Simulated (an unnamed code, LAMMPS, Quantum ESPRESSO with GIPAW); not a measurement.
# From local structure to NMR parameters in Si3Al4Sr2K4O16

The model is an aluminosilicate glass of 29 atoms, Si3Al4Sr2K4O16, relaxed by DFT.

```
Si Al Sr K O
1.0
     8.07634    0.20626   -0.02418
     0.20626    7.48010   -0.13352
    -0.02418   -0.13352    7.75427
Si Al Sr K O
3 4 2 4 16
Direct
  0.24749 0.70875 0.06176
  0.51162 0.00944 0.06800
  0.07740 0.85453 0.73086
  0.76496 0.12478 0.80283
  0.11808 0.56031 0.40216
  0.77692 0.41048 0.52918
  0.46710 0.42754 0.24575
  0.83994 0.17109 0.22972
  0.80680 0.62021 0.97299
  0.75393 0.81862 0.47327
  0.39929 0.14466 0.52678
  0.42741 0.68300 0.67972
  0.18840 0.28101 0.91014
  0.56183 0.05279 0.86865
  0.14786 0.69527 0.87346
  0.73932 0.18418 0.58205
  0.39782 0.55192 0.06146
  0.66734 0.90036 0.15727
  0.85228 0.27715 0.95214
  0.72217 0.56787 0.68802
  0.32478 0.47627 0.41379
  0.66892 0.45364 0.32305
  0.09985 0.67132 0.19731
  0.33291 0.90353 0.08141
  0.97840 0.39280 0.42787
  0.89103 0.91604 0.80257
  0.20531 0.00613 0.71881
  0.06726 0.73788 0.54959
  0.46580 0.19751 0.17811
```

Atoms are numbered through the whole cell, in this order.

| atom | surroundings | further | mean bond (Å) | bridge angle (°) |
| --- | --- | --- | --- | --- |
| Al4 | Al[4] | next 1 Al, 2 Si | 1.803 | 125 |
| Al5 | Al[4] | next 2 Al, 2 Si | 1.770 | 135 |
| Al6 | Al[4] | next 3 Al | 1.793 | 127 |
| Al7 | Al[4] | next 2 Al, 2 Si | 1.774 | 137 |
| Sr8 | Sr[6] | - | 2.643 | - |
| Sr9 | Sr[6] | - | 2.710 | - |

Estimate the calculated NMR parameters of the sites listed (PBE; shieldings by GIPAW, field gradients by a separate PAW run).

To turn shieldings into shifts, lines fitted to measured solids are used. 27Al: δ = (560.1 − σ) / 0.902, zero at aqueous Al3+, fitted to 7 measured sites in Al2O3, Al2PO4(OH)3, Al2SiO5, AlOOH, AlPO4 and Na2Al2B2O7, with a scatter of 4.0 ppm (standard error over the points kept). Those crystals were relaxed in atoms and cell by the unnamed code on the PAW set used for this model (soft_1). The σ that goes into the line is σ_iso plus the shape term of a spherical sample, 7.7 ppm here. Of the shifts, all of 27Al (fitted from 12.6 to 70.3 ppm) lie beyond the fitted range, where the error can exceed the scatter.

σ_iso holds no macroscopic shape term. C_Q is for 27Al and 87Sr.

| atom | σ_iso (ppm) | span (ppm) | δ_iso (ppm) | C_Q (MHz) | η_Q |
| --- | --- | --- | --- | --- | --- |
| Al4 | 483.0 | 63.3 | 76.8 | -7.77 | 0.49 |
| Al5 | 487.5 | 53.0 | 71.9 | 7.23 | 0.70 |
| Al6 | 470.7 | 93.2 | 90.5 | -11.73 | 0.65 |
| Al7 | 485.9 | 43.6 | 73.6 | 6.29 | 0.94 |
| Sr8 | 2826 | 372 | - | 83.7 | 0.60 |
| Sr9 | 2957 | 260 | - | 72.9 | 0.76 |

The shares of structural units belong to this one small cell, cooled at 20 K/ps, and are not those of a real glass; strain and the lack of motion tend to raise C_Q of tetrahedral and modifier sites. Non-bridging oxygen on aluminium is rare in real glasses unless modifiers are in large excess, and a fast quench makes more of it. In tests on four oxide crystals this set-up gave field gradients 4 to 9 % above those of a second PAW code at oxygen, and 6 % below at Al in corundum. The k mesh (2×2×2, shifted) is coarse and was not converged for this cell.

Measured cost of this study's runs, whether or not they are used above (PBE, K4Sr2Al4Si3O16, 29 atoms, k-mesh 2×2×2), on shared hosts:

| program | run | cutoff | hardware | wall time |
| --- | --- | --- | --- | --- |
| unnamed code | SCF and fields at the nuclei | 420 eV | 4 threads of Arm Neoverse V1 | 18 s |

Each time is that of one step. Some steps read the files of earlier runs, which need not all be listed here.

[Logs are printed without paths, hosts, clocks, repeated set-up lines and the standing remarks that a program may print on its own settings, such as how far it seeks lower states.]

[Hosts, paths, dates, database ids (printed as entryN), source tags and the programs' standing remarks are cut or masked in the printed files.]

[Where a shifted k mesh is named, it is that of the shielding runs; field gradients and relaxations by the unnamed code can have run on the unshifted mesh.]

[This study's Quantum ESPRESSO runs used a patched development version (8.0dev).]
